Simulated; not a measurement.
# Simulated STM of W(110)-(rectangular two-atom cell)-Br, hollow site, part 2 of 2

Aim: Tersoff-Hamann images and vacuum spectra of W(110)-(rectangular two-atom cell)-Br, hollow site.

Plane-wave DFT, r2SCAN, built-in PAW (the session's first sound run).

So far, work function, upper face (eV): step 2 (relaxing the slab) 4.07.

**3. Images and spectra (continued)**

Band density in the ca plane at fractional y = 0.000, with atoms of W and Br within 0.2 Å of it.

Ten even steps from '0' (0.00 Å⁻³) to '9' (0.21 Å⁻³), each cell a mean:
```
69942100112333331111100122110000000000000000
57521111111123211111100110010000000000000000
43211111111112111112100100110000000000000000
42111123111111111234210111210000000000000000
32212234321100012586421111110000000000000000
32123433541100013686762100000000000000000000
32222333431110012467652100000000000000000000
32211133211111001256443100000000000000000000
43111112110111100113442100000000000000000000
54311111111123100012332100000000000000000000
69831101111234211002221000000000000000000000
77852100112553442001110011100000000000000000
```
Columns run along c (16.0 Å, from fractional 0.32 to 0.93 of the cell), rows up along a (4.5 Å). Atoms in or near the plane, at fractional coordinates: W at (0.33, 0.00), W at (0.41, 0.50), W at (0.50, 0.00), W at (0.58, 0.49), Br at (0.66, 0.82).

By hand: a state at energy E under a flat barrier decays with κ = 0.512 √(barrier in eV) Å⁻¹. For the window at +0.2 V the mean barrier is 4.10 − (+0.10) = 4.00 eV, so κ = 1.02 Å⁻¹ for states at the zone centre; the fit gives 1.22 Å⁻¹. It is larger, as for states with momentum along the surface, which decay faster.

Over the biases and setpoints the corrugation runs from 0.30 to 0.85 Å.

**4. Varying the input**

A run with a changed input: it repeats the earlier run that gave the images with kpoints.mp_grid.grid from [14, 20, 1] to [4, 5, 1]; its output block differs too.

Contents of input.yaml:

```yaml
crystal:
  lattice:
    - [4.4689148571, 0.0, 0.0]
    - [0.0, 3.16, 0.0]
    - [0.0, 0.0, 26.1450572121]
  atoms:
    - { symbol: W, position: [0.0, 0.0, 0.3251092522] }
    - { symbol: W, position: [0.5, 0.5, 0.3251092522] }
    - { symbol: W, position: [0.0, 0.5, 0.4105731092] }
    - { symbol: W, position: [0.5, 0.0, 0.4105731092] }
    - { symbol: W, position: [0.0039493207, 0.0, 0.4963294419] }
    - { symbol: W, position: [0.5020598942, 0.5, 0.496994065] }
    - { symbol: W, position: [0.018877878, 0.5, 0.5818878576] }
    - { symbol: W, position: [0.4943585545, 0.0, 0.5789864451] }
    - { symbol: Br, position: [0.8193230765, 0.0, 0.6610958654] }
kpoints:
  mp_grid: { grid: [4, 5, 1] }
hamiltonian:
  xc: r2scan
scf:
  occupations: { method: fermi_dirac, width: 0.05 }
  convergence: { dr2_threshold: 1.0e-09 }
  n_extra_bands: 20
efield:
  axis: 3
  dipole_correction: true
  ramp_position: 0.97
  ramp_width: 0.06
output:
  band_densities: [{ e_range: [-0.7, 0] }, { e_range: [0, 0.7] }]
  write_potential: true
  write_density: true
  volumetric_format: npy
```

Launch:

```bash
$ dft run input.yaml --threads 4 --pin off --max-ram 6144MiB --backend cpu --events-out ev --progress --plain --runs-dir out
```

Run time: 77 s. Hardware: 4 threads of Arm Neoverse N1, shared host; peak memory 1.6 GiB.

```
                                    quantity  this run  earlier run  difference
              work function, upper face (eV)     4.091        4.096     -0.0050
              work function, lower face (eV)     4.884        5.025       -0.14
               dipole along the normal (e·Å)   0.06187      0.07244      -0.011
              decay constant at -0.7 V (Å⁻¹)     1.215        1.243      -0.027
corrugation at -0.7 V, setpoint from 3 Å (Å)    0.8552       0.8486      0.0065
              decay constant at +0.7 V (Å⁻¹)     1.171        1.187      -0.016
corrugation at +0.7 V, setpoint from 3 Å (Å)    0.8536       0.7191        0.13
```

What moves beyond 0.01 in its unit (for the dipole 0.5 % and 5e-5 e·Å, for corrugations under 0.1 Å a tenth of their size): dipole along the normal (-0.0106 e·Å), work function, lower face (-0.14 eV), corrugation at +0.7 V, setpoint from 3 Å (+0.134 Å), decay constant at -0.7 V (-0.0275 Å⁻¹) and decay constant at +0.7 V (-0.0155 Å⁻¹).

The change shows in the results, which are not taken further.

**5. A changed input**

Another changed input: it repeats the earlier run that gave the images with kpoints.mp_grid.grid from [14, 20, 1] to [7, 10, 1] and basis.ecutwfc to 350 eV; its output block differs too.

Edit input.yaml of step 4 so:

```diff
@@ -16,3 +16,3 @@
 kpoints:
-  mp_grid: { grid: [4, 5, 1] }
+  mp_grid: { grid: [7, 10, 1] }
 hamiltonian:
@@ -33 +33,3 @@
   volumetric_format: npy
+basis:
+  ecutwfc: "350 eV"
```

Elapsed: 1.7 min, on 4 threads; peak memory 1.3 GiB; 6 min of CPU time.

```
                                    quantity  this run  earlier run  difference
              work function, upper face (eV)     4.088        4.096     -0.0082
              work function, lower face (eV)     5.040        5.025       0.015
               dipole along the normal (e·Å)   0.07427      0.07244      0.0018
              decay constant at -0.7 V (Å⁻¹)     1.241        1.243     -0.0016
corrugation at -0.7 V, setpoint from 3 Å (Å)    0.7984       0.8486      -0.050
              decay constant at +0.7 V (Å⁻¹)     1.169        1.187      -0.018
corrugation at +0.7 V, setpoint from 3 Å (Å)    0.7247       0.7191      0.0056
```

What moves beyond 0.01 in its unit (for the dipole 0.5 % and 5e-5 e·Å, for corrugations under 0.1 Å a tenth of their size): dipole along the normal (+0.00183 e·Å), corrugation at -0.7 V, setpoint from 3 Å (-0.0503 Å), decay constant at +0.7 V (-0.0177 Å⁻¹) and work function, lower face (+0.0152 eV).

The change shows in the results, which are not taken further.

**6. Outcome**

```
work function                                                         : 4.10 eV
filled states, sample bias -0.2 V, setpoint the mean density at 3 Å   : corrugation 0.70 Å, highest over Br
filled states, sample bias -0.2 V, setpoint the mean density at 4.5 Å : corrugation 0.32 Å, highest over Br
filled states, sample bias -0.7 V, setpoint the mean density at 3 Å   : corrugation 0.85 Å, highest over Br
filled states, sample bias -0.7 V, setpoint the mean density at 4.5 Å : corrugation 0.45 Å, highest over Br
filled states, sample bias -1.5 V, setpoint the mean density at 3 Å   : corrugation 0.71 Å, highest over Br
filled states, sample bias -1.5 V, setpoint the mean density at 4.5 Å : corrugation 0.38 Å, highest over Br
empty states, sample bias +0.2 V, setpoint the mean density at 3 Å    : corrugation 0.79 Å, highest over Br
empty states, sample bias +0.2 V, setpoint the mean density at 4.5 Å  : corrugation 0.42 Å, highest over Br
empty states, sample bias +0.7 V, setpoint the mean density at 3 Å    : corrugation 0.72 Å, highest over Br
empty states, sample bias +0.7 V, setpoint the mean density at 4.5 Å  : corrugation 0.34 Å, highest over Br
empty states, sample bias +1.5 V, setpoint the mean density at 3 Å    : corrugation 0.71 Å, highest over Br
empty states, sample bias +1.5 V, setpoint the mean density at 4.5 Å  : corrugation 0.30 Å, highest over Br
```

What this shows: The bright spots lie over Br in the filled states and over Br in the empty states, with corrugations from 0.30 to 0.85 Å. Between 3 and 5 Å the density falls as exp(−2κz) with κ from 1.10 to 1.25 Å⁻¹, so the current drops by a factor of 9.0 to 12 per ångström. The Tersoff-Hamann model takes an s-wave tip and leaves out forces between tip and sample. The in-plane cell was held at the value typed in, not relaxed. Spin-orbit coupling is left out, which matters for the bands of elements this heavy.

[Logs are printed without paths, hosts, clocks, repeated set-up lines and the standing remarks that a program may print on its own settings, such as how far it seeks lower states.]

[Hosts, paths, dates, database ids (printed as entryN), source tags and the programs' standing remarks are cut or masked in the printed files.]
